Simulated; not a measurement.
# Minibands of CdI2/GeI2 superlattices, part 2 of 4

Wanted: band edges and complex bands along the stacking of CdI2/GeI2. The crystals are CdI2 1T layers and GeI2 1T layers, on a common net of side 4.25 Å (-0.7 % and +0.0 % against typed lattice constants near PBE's). Layer spacings come from each crystal relaxed along the normal on that net, and the joins take the mean spacing. The stacks are then relaxed. The first steps treat the bulk crystals alone.

PBE+D3(BJ) DFT, plane waves, PAW files (the session's first sound run).

So far, gap on path (eV): step 3 (the bulk crystal and its band edges, strain -0.007, crystal …) 2.29.

## 4. Relaxing along the normal, strain 0, crystal GeI2 1T layers

This step: PBE+D3(BJ) DFT, plane waves, PAW files.

System of this step: GeI2. Symmetry: P-3m1, No. 164, trigonal system. Conventional cell: a = 4.250 Å, b = 4.250 Å, c = 6.840 Å, α = 90.00°, β = 90.00°, γ = 120.00°. Nearest to I lie 3 Ge at 3.04 Å. Ge has 6 I at 3.04 Å nearest. Farther neighbours and most contacts between anions are not listed.

The crystal is held to the common net and relaxed along the normal.

input.yaml reads:

```yaml
crystal:
  lattice:
    - [4.25, 0.0, 0.0]
    - [-2.125, 3.6806079661, 0.0]
    - [0.0, 0.0, 6.84]
  atoms:
    - { symbol: I, position: [0.3333333333, 0.6666666667, 0.0] }
    - { symbol: Ge, position: [0.0, 0.0, 0.2631578947] }
    - { symbol: I, position: [0.6666666667, 0.3333333333, 0.5263157895] }
kpoints:
  mp_grid: { grid: [6, 6, 4] }
scf:
  occupations: { method: fixed }
  max_iter: 120
hamiltonian:
  xc: pbe
  dispersion: d3bj
output: {}
relax:
  f_tol: 0.01
  max_steps: 40
  cell: { fix: [a, b, angles] }
```

Started as:

```console
$ dft run input.yaml --threads 4 --pin off --max-ram 10240MiB --backend cpu --events-out ev --progress --plain --runs-dir out
```

Numbers of over 12 decimals in the logs are rounded to 6 here.

Output:

```text
[...]
Crystal: 3 atoms, lattice volume = 106.995 Å³
Basis set: ecut = 420 eV, 2069 PW (Γ), exchange–correlation on 60×60×96 points (8 copies of the dense FFT grid, shifted against one another)
Bands: 29, of which v1, the nominal top of the filled ones, is band 24 counted from 1 (23 counted from 0)
Symmetry: 12 space group operations
[...]
k-points: 24 of 144
[...]
SCF iter   1: F=—  HF=-19322.685163 eV  |F-HF|=—  |Δ(HF+E_count)|=         —  Δρ=9.89e-4  dr2=1.30e-3  ethr=1.77e-3  ⟨swp⟩=5.2  Hψ=2577  notcnv=0  defer=63
[...]
SCF iter   6: F=-19322.684424 eV  HF=-19322.684424 eV  |F-HF|=1.73e-8  |Δ(HF+E_count)|=   2.12e-7  Δρ=5.50e-6  dr2=4.62e-8  ethr=2.08e-10  ⟨swp⟩=4.0  Hψ=3033  notcnv=0
SCF 1 converged in 6 iterations: F = -19322.684424 eV  dr2 = 4.62e-8
[...]
relax step   1: F+E_penalty+E_count = -19322.68442392 eV  Δ(F+E_penalty+E_count) = +0.000e0 eV  max|allowed force component| = 2.793e-1 eV/Å  Δτ_max = 0.0000 Å  P = -1.090 GPa  Ω = 106.995 Å³  fix = [a, b, alpha, beta, gamma]  reactions: a -1.029, b -1.029 GPa  (6 SCF iters, dr2 threshold 1.00e-7 eV, accepted)
Crystal: 3 atoms, lattice volume = 107.752 Å³
Basis set: ecut = 420 eV, 2093 PW (Γ), exchange–correlation on 60×60×96 points (8 copies of the dense FFT grid, shifted against one another)
[...]
SCF iter   6: F=-19322.694273 eV  HF=-19322.694273 eV  |F-HF|=2.70e-7  |Δ(HF+E_count)|=   2.44e-7  Δρ=1.43e-5  dr2=2.56e-7  ethr=6.25e-10  ⟨swp⟩=3.6  Hψ=2710  notcnv=0
SCF 2 converged in 6 iterations: F = -19322.694273 eV  dr2 = 2.56e-7
relax step   2: F+E_penalty+E_count = -19322.69427321 eV  Δ(F+E_penalty+E_count) = -9.849e-3 eV  max|allowed force component| = 1.661e-1 eV/Å  Δτ_max = 0.1023 Å  P = +0.107 GPa  Ω = 107.752 Å³  energy of the carried Pulay correction = -8.190e-5 eV  fix = [a, b, alpha, beta, gamma]  reactions: a -0.045, b -0.045 GPa  (6 SCF iters, dr2 threshold 3.00e-7 eV, accepted)
Crystal: 3 atoms, lattice volume = 106.924 Å³
[...]
SCF iter   6: F=-19322.701020 eV  HF=-19322.701020 eV  |F-HF|=4.39e-8  |Δ(HF+E_count)|=   9.26e-8  Δρ=6.69e-6  dr2=4.46e-8  ethr=6.25e-10  ⟨swp⟩=4.6  Hψ=2282  notcnv=0
SCF 3 converged in 6 iterations: F = -19322.701020 eV  dr2 = 4.46e-8
relax step   3: F+E_penalty+E_count = -19322.70101981 eV  Δ(F+E_penalty+E_count) = -6.747e-3 eV  max|allowed force component| = 5.742e-3 eV/Å  Δτ_max = 0.0455 Å  P = -0.329 GPa  Ω = 106.924 Å³  energy of the carried Pulay correction = +7.749e-6 eV  fix = [a, b, alpha, beta, gamma]  reactions: a -0.424, b -0.424 GPa  (6 SCF iters, dr2 threshold 3.00e-7 eV, accepted)
[...]
relax step   4: F+E_penalty+E_count = -19322.70123806 eV  Δ(F+E_penalty+E_count) = -2.183e-4 eV  max|allowed force component| = 4.896e-3 eV/Å  Δτ_max = 0.0039 Å  P = -0.291 GPa  Ω = 106.587 Å³  energy of the carried Pulay correction = +4.436e-5 eV  fix = [a, b, alpha, beta, gamma]  reactions: a -0.400, b -0.400 GPa  (5 SCF iters, dr2 threshold 4.83e-8 eV, accepted)
[...]
relax step   5: F+E_penalty+E_count = -19322.70130855 eV  Δ(F+E_penalty+E_count) = -7.048e-5 eV  max|allowed force component| = 5.233e-4 eV/Å  Δτ_max = 0.0013 Å  P = -0.253 GPa  Ω = 106.387 Å³  energy of the carried Pulay correction = +6.622e-5 eV  fix = [a, b, alpha, beta, gamma]  reactions: a -0.373, b -0.373 GPa  (5 SCF iters, dr2 threshold 1.33e-8 eV, accepted)
[...]
SCF iter   6: F=-19322.701241 eV  HF=-19322.701241 eV  |F-HF|=3.64e-12  |Δ(HF+E_count)|=  8.37e-11  Δρ=4.75e-8  dr2=4.53e-12  ethr=1.00e-12  ⟨swp⟩=6.5  Hψ=3030  notcnv=0
SCF 6 converged in 6 iterations: F = -19322.701241 eV  dr2 = 4.53e-12
relax step   6: F+E_penalty+E_count = -19322.70124063 eV  Δ(F+E_penalty+E_count) = +6.792e-5 eV  max|allowed force component| = 5.140e-4 eV/Å  Δτ_max = 0.0000 Å  P = -0.253 GPa  Ω = 106.387 Å³  fix = [a, b, alpha, beta, gamma]  reactions: a -0.373, b -0.373 GPa  stress off target by 1.33e-2 GPa on what of the cell is left free  SCF on the basis re-selected at this cell (its energy is not comparable with the rows above)  (6 SCF iters)
[...]
SCF converged after 6 iterations
Free energy (F): -19322.701241 eV
[...]
Internal energy: -19322.701241 eV  (E = F + TS)
E sigma→0 (E₀):  -19322.701241 eV
Fermi energy:    5.778888 eV
[...]
--- Forces (eV/Å), atoms counted from 1 ---
  atom   1  I     -0.00000000    -0.00000000    -0.00051400
  atom   2  Ge     0.00000000     0.00000000     0.00000000
  atom   3  I     -0.00000000     0.00000000     0.00051400
  max |Σ_I F_I| component: 4.63e-18 eV/Å
--- Stress (GPa, compression-positive) ---
       -0.372842       0.000000      -0.000000
        0.000000      -0.372842      -0.000000
       -0.000000      -0.000000      -0.013312
  P = ⅓ Tr σ = -0.2530 GPa (-2.530 kbar)
--- Relaxed structure (5 steps of the walk, 5 accepted, 1 SCFs on fresh bases) ---
[...]
cell:  # Å, volume = 106.3871 Å³
    - [4.250000, 0, 0]
    - [-2.125000, 3.680608, 0]
    - [0, 0, 6.801121]
  atoms:
    - { symbol: I, position: [0.333333, 0.666667, 0.00753598] }
    - { symbol: Ge, position: [0, 0, 0.263158] }
    - { symbol: I, position: [0.666667, 0.333333, 0.518780] }
```

Wall time 9.8 s (4 threads of Arm Neoverse N1, shared host); peak memory 0.44 GiB; 36 s of CPU time.

Relaxation path:

| step | energy less that of the first step (eV) | largest force component (eV/Å) | pressure (GPa) | volume (Å³) |
| --- | --- | --- | --- | --- |
| 1 | 0.0000 | 0.2793 | -1.09 | 107.00 |
| 2 | -0.0098 | 0.1661 | 0.11 | 107.75 |
| 3 | -0.0166 | 0.0057 | -0.33 | 106.92 |
| 4 | -0.0168 | 0.0049 | -0.29 | 106.59 |
| 5 | -0.0169 | 0.0005 | -0.25 | 106.39 |
| 6* | -0.0168 | 0.0005 | -0.25 | 106.39 |

Relaxation steps marked * repeat the geometry before them on a plane-wave basis chosen anew for their cell, so energy and pressure can jump there.

The run keeps the 12 symmetry operations that it works with, so distortions that break them were not tested.

| conventional cell, symmetrised | before | after | change |
| --- | --- | --- | --- |
| a (Å) | 4.250 | 4.250 | +0.0 % |
| b (Å) | 4.250 | 4.250 | +0.0 % |
| c (Å) | 6.840 | 6.801 | -0.6 % |
| volume (Å³/atom) | 35.67 | 35.46 | -0.6 % |

The atoms that moved most (Å, as changes of fractional coordinates times the final cell):

| atom | dx | dy | dz | length |
| --- | --- | --- | --- | --- |
| I3 | 0.000 | 0.000 | -0.051 | 0.051 |
| I1 | 0.000 | 0.000 | 0.051 | 0.051 |

Final coordinates:

```cif
data_structure
_symmetry_space_group_name_H-M 'P 1'
_symmetry_Int_Tables_number 1
_cell_length_a 4.2500
_cell_length_b 4.2500
_cell_length_c 6.8011
_cell_angle_alpha 90.000
_cell_angle_beta 90.000
_cell_angle_gamma 120.000
_cell_volume 106.39
loop_
_atom_site_label
_atom_site_type_symbol
_atom_site_fract_x
_atom_site_fract_y
_atom_site_fract_z
_atom_site_occupancy
I1 I 0.33333 0.66667 0.00754 1
Ge2 Ge 0.00000 0.00000 0.26316 1
I3 I 0.66667 0.33333 0.51878 1
```

Numbers from this step:

* free energy: -19322.7012 eV
* Fermi energy: 5.779 eV
* pressure: -0.2530 GPa

The relaxation ends with a largest force component of 5.1e-4 eV/Å.

## 5. Band edges, strain 0, crystal GeI2 1T layers

This step: PBE DFT, plane waves, PAW files.

The band edges of the next crystal.

input.yaml reads:

```yaml
crystal:
  lattice:
    - [4.25, 0.0, 0.0]
    - [-2.125, 3.6806079661, 0.0]
    - [0.0, 0.0, 6.801120668]
  atoms:
    - { symbol: I, position: [0.3333333333, 0.6666666667, 0.0075359767] }
    - { symbol: Ge, position: [0.0, 0.0, 0.2631578947] }
    - { symbol: I, position: [0.6666666667, 0.3333333333, 0.5187798127] }
kpoints:
  mp_grid: { grid: [8, 8, 4] }
  band_path: { path: [VBM, CBM], npoints: 24 }
scf:
  occupations: { method: fixed }
  max_iter: 120
hamiltonian:
  xc: pbe
output:
  eigenvalues: true
checkpoint:
  write: GeI2.run
  compress: false
  write_wavefunctions: false
```

Output:

```text
[...]
Crystal: 3 atoms, lattice volume = 106.387 Å³
Basis set: ecut = 420 eV, 2069 PW (Γ)
Bands: 29, of which v1, the nominal top of the filled ones, is band 24 counted from 1 (23 counted from 0)
Symmetry: 12 space group operations
[...]
k-points: 35 of 256
[...]
SCF iter   1: F=—  HF=-19321.798992 eV  |F-HF|=—  |Δ(HF+E_count)|=         —  Δρ=9.17e-4  dr2=8.86e-4  ethr=1.77e-3  ⟨swp⟩=5.1  Hψ=3772  notcnv=0  defer=94
[...]
SCF iter   6: F=-19321.798244 eV  HF=-19321.798244 eV  |F-HF|=1.53e-8  |Δ(HF+E_count)|=   6.48e-7  Δρ=5.06e-6  dr2=4.04e-8  ethr=2.08e-10  ⟨swp⟩=10.1  Hψ=5375  notcnv=0
SCF 1 converged in 6 iterations: F = -19321.798244 eV  dr2 = 4.04e-8
[...]
SCF converged after 6 iterations
Free energy (F): -19321.798244 eV
[...]
Internal energy: -19321.798244 eV  (E = F + TS)
E sigma→0 (E₀):  -19321.798244 eV
Fermi energy:    5.751562 eV
[...]
--- Band table (eV; the first three rows and the last of 35) ---
  k-point 0: bands = [... 20 lower, 4.5902, 4.6962, 4.6962, 4.8448, 7.9398, 8.4644, 8.4644, 12.3904, ... 1 higher]
  k-point 1: bands = [... 20 lower, 4.5208, 4.7899, 4.7899, 5.4482, 7.8051, 8.3696, 8.3696, 12.4107, ... 1 higher]
  k-point 2: bands = [... 20 lower, 4.4833, 4.8525, 4.8525, 5.7516, 7.6689, 8.2779, 8.2779, 12.1508, ... 1 higher]
  k-point 34: bands = [... 20 lower, 2.6497, 4.6220, 4.6846, 5.5816, 8.7644, 8.8922, 9.3903, 12.4997, ... 1 higher]
```

Wall time 11 s (4 threads); peak memory 0.42 GiB; 41 s of CPU time.

Numbers from this step:

```
free energy         : -19321.7982 eV
Fermi energy        : 5.752 eV
gap on the k-mesh   : 1.917 eV
gap on path         : 1.890 eV, by band count; negative where bands overlap
edge places on path : 0, 0.3729 1/A along the path
```

The electronic bands at the labelled points (eV, zero at the Fermi level (highest filled level under fixed occupations); # counts the bands kept):

| point | #4 | #5 | #6 | #7 | #8 | #9 | #10 | #11 |
| --- | --- | --- | --- | --- | --- | --- | --- | --- |
| VBM | -1.75 | -1.03 | -0.82 | 0.03 | 2.31 | 2.83 | 3.16 | 5.94 |
| halfway | -1.43 | -1.19 | -0.85 | 0.00 | 2.17 | 2.62 | 2.80 | 6.47 |
| CBM | -1.27 | -0.90 | -0.90 | 0.00 | 1.92 | 2.53 | 2.53 | 6.40 |

The searched edges give 1.89 eV, under the 1.92 eV of the mesh, which misses an edge.

## 6. Relaxing the interfaces, stack CdI2 3 / GeI2 12, atomic layers of each crystal 3×12

This step: PBE+D3(BJ) DFT, plane waves, PAW files.

System of this step: CdI2 (3) / GeI2 (12). The cell holds 15 atoms: 10 I, 1 Cd and 4 Ge. Its edges and angles: a = 4.250 Å, b = 4.250 Å, c = 34.025 Å, α = 90.0°, β = 90.0°, γ = 120.0°. Regions: 0: CdI2, 3 atoms (2 I and 1 Cd); 1: GeI2, 12 atoms (8 I and 4 Ge). The structure's axis is c.

The stack is relaxed at a fixed cell, since the spacings at the joins were only estimated. The total length stays as laid.

input.yaml reads:

```yaml
crystal:
  lattice:
    - [4.25, 0.0, 0.0]
    - [-2.125, 3.6806079661, 0.0]
    - [0.0, 0.0, 34.0247727073]
  atoms:
    - { symbol: I, position: [0.3333333333, 0.6666666667, 0.0] }
    - { symbol: Cd, position: [0.0, 0.0, 0.0507500413] }
    - { symbol: I, position: [0.6666666667, 0.3333333333, 0.1015000827] }
    - { symbol: I, position: [0.3333333333, 0.6666666667, 0.1998234793] }
    - { symbol: Ge, position: [0.0, 0.0, 0.2509190597] }
    - { symbol: I, position: [0.6666666667, 0.3333333333, 0.3020146401] }
    - { symbol: I, position: [0.3333333333, 0.6666666667, 0.3997108004] }
    - { symbol: Ge, position: [0.0, 0.0, 0.4508063808] }
    - { symbol: I, position: [0.6666666667, 0.3333333333, 0.5019019612] }
    - { symbol: I, position: [0.3333333333, 0.6666666667, 0.5995981215] }
    - { symbol: Ge, position: [0.0, 0.0, 0.6506937019] }
    - { symbol: I, position: [0.6666666667, 0.3333333333, 0.7017892823] }
    - { symbol: I, position: [0.3333333333, 0.6666666667, 0.7994854426] }
    - { symbol: Ge, position: [0.0, 0.0, 0.850581023] }
    - { symbol: I, position: [0.6666666667, 0.3333333333, 0.9016766034] }
kpoints:
  mp_grid: { grid: [8, 8, 2] }
scf:
  occupations: { method: fixed }
  max_iter: 120
hamiltonian:
  xc: pbe
  dispersion: d3bj
output:
  eigenvalues: false
  forces: true
relax:
  f_tol: 0.02
  max_steps: 40
```

Output:

```text
settings of this run that can trade accuracy for cost: output.eigenvalues: false. Do not mix this run's numbers with those of runs without the same settings; the input reference describes each key
[...]
Crystal: 15 atoms, lattice volume = 532.235 Å³
Basis set: ecut = 420 eV, 10379 PW (Γ), exchange–correlation on 60×60×480 points (8 copies of the dense FFT grid, shifted against one another)
Bands: 148, of which v1, the nominal top of the filled ones, is band 123 counted from 1 (122 counted from 0)
Symmetry: 12 space group operations
[...]
k-points: 20 of 128
[...]
SCF iter   1: F=—  HF=-100573.800207 eV  |F-HF|=—  |Δ(HF+E_count)|=         —  Δρ=7.44e-4  dr2=1.04e-2  ethr=1.77e-3  ⟨swp⟩=5.0  Hψ=8694  notcnv=0  defer=429
[...]
SCF iter   7: F=-100573.801817 eV  HF=-100573.801817 eV  |F-HF|=2.24e-7  |Δ(HF+E_count)|=   1.43e-6  Δρ=7.93e-6  dr2=1.01e-6  ethr=4.07e-9  ⟨swp⟩=3.0  Hψ=8990  notcnv=0
SCF 1 converged in 7 iterations: F = -100573.801817 eV  dr2 = 1.01e-6
[...]
relax step   1: F+E_penalty+E_count = -100573.80181719 eV  Δ(F+E_penalty+E_count) = +0.000e0 eV  max|allowed force component| = 4.964e-3 eV/Å  Δτ_max = 0.0000 Å  (7 SCF iters, dr2 threshold 1.00e-5 eV, accepted)
[...]
SCF iter   4: F=-100573.801818 eV  HF=-100573.801818 eV  |F-HF|=6.17e-9  |Δ(HF+E_count)|=   9.87e-8  Δρ=7.90e-7  dr2=7.65e-9  ethr=4.07e-11  ⟨swp⟩=4.0  Hψ=8347  notcnv=0
SCF 2 converged in 4 iterations: F = -100573.801818 eV  dr2 = 7.65e-9
relax step   2: F+E_penalty+E_count = -100573.80181780 eV  Δ(F+E_penalty+E_count) = -6.109e-7 eV  max|allowed force component| = 5.037e-3 eV/Å  Δτ_max = 0.0000 Å  (4 SCF iters, accepted)
SCF converged after 4 iterations
Free energy (F): -100573.801818 eV
[...]
Internal energy: -100573.801818 eV  (E = F + TS)
E sigma→0 (E₀):  -100573.801818 eV
Fermi energy:    5.949353 eV
[...]
--- Forces (eV/Å), atoms counted from 1 ---
  atom   1  I      0.00000000     0.00000000    -0.00356950
  atom   2  Cd    -0.00000000     0.00000000     0.00000000
  atom   3  I      0.00000000    -0.00000000     0.00356950
  atom   4  I      0.00000000    -0.00000000     0.00503650
  atom   5  Ge     0.00000000     0.00000000    -0.00356178
  atom   6  I      0.00000000     0.00000000    -0.00245944
  atom   7  I     -0.00000000    -0.00000000     0.00371379
  atom   8  Ge     0.00000000     0.00000000    -0.00010374
  atom   9  I      0.00000000     0.00000000    -0.00369140
  atom  10  I      0.00000000    -0.00000000     0.00369140
  atom  11  Ge     0.00000000    -0.00000000     0.00010374
  atom  12  I      0.00000000     0.00000000    -0.00371379
  atom  13  I     -0.00000000    -0.00000000     0.00245944
  atom  14  Ge    -0.00000000    -0.00000000     0.00356178
  atom  15  I      0.00000000     0.00000000    -0.00503650
  max |Σ_I F_I| component: 2.39e-18 eV/Å
--- Relaxed structure (2 steps of the walk, 2 accepted, 0 SCFs on fresh bases) ---
  F+E_penalty+E_count = -100573.80181780 eV   max|allowed force component| = 5.037e-3 eV/Å
  atoms:
    - { symbol: I, position: [0.333333, 0.666667, -3.333331296169935e-12] }
    - { symbol: Cd, position: [0.0, 0.0, 0.050750] }
    - { symbol: I, position: [0.666667, 0.333333, 0.101500] }
    - { symbol: I, position: [0.333333, 0.666667, 0.199823] }
    - { symbol: Ge, position: [0.0, 0.0, 0.250919] }
    - { symbol: I, position: [0.666667, 0.333333, 0.302015] }
    - { symbol: I, position: [0.333333, 0.666667, 0.399711] }
    - { symbol: Ge, position: [0.0, 0.0, 0.450806] }
    - { symbol: I, position: [0.666667, 0.333333, 0.501902] }
    - { symbol: I, position: [0.333333, 0.666667, 0.599598] }
    - { symbol: Ge, position: [0.0, 0.0, 0.650694] }
    - { symbol: I, position: [0.666667, 0.333333, 0.701789] }
    - { symbol: I, position: [0.333333, 0.666667, 0.799485] }
    - { symbol: Ge, position: [0.0, 0.0, 0.850581] }
    - { symbol: I, position: [0.666667, 0.333333, 0.901677] }
[...]
```

The job ended after 61 s (4 threads; peak memory 2.4 GiB; 4 min of CPU time).

Hardly anything moved in the relaxation; the energy changed by under 0.2 meV an atom.

This step gave:

- free energy: -100573.8018 eV
- Fermi energy: 5.949 eV

The largest force component on a free atom ends at 0.0050 eV/Å.

(Part 2 of 4 ends here.)

[Logs are printed without paths, hosts, clocks, repeated set-up lines and the standing remarks that a program may print on its own settings, such as how far it seeks lower states.]

[Hosts, paths, dates, database ids (printed as entryN), source tags and the programs' standing remarks are cut or masked in the printed files.]
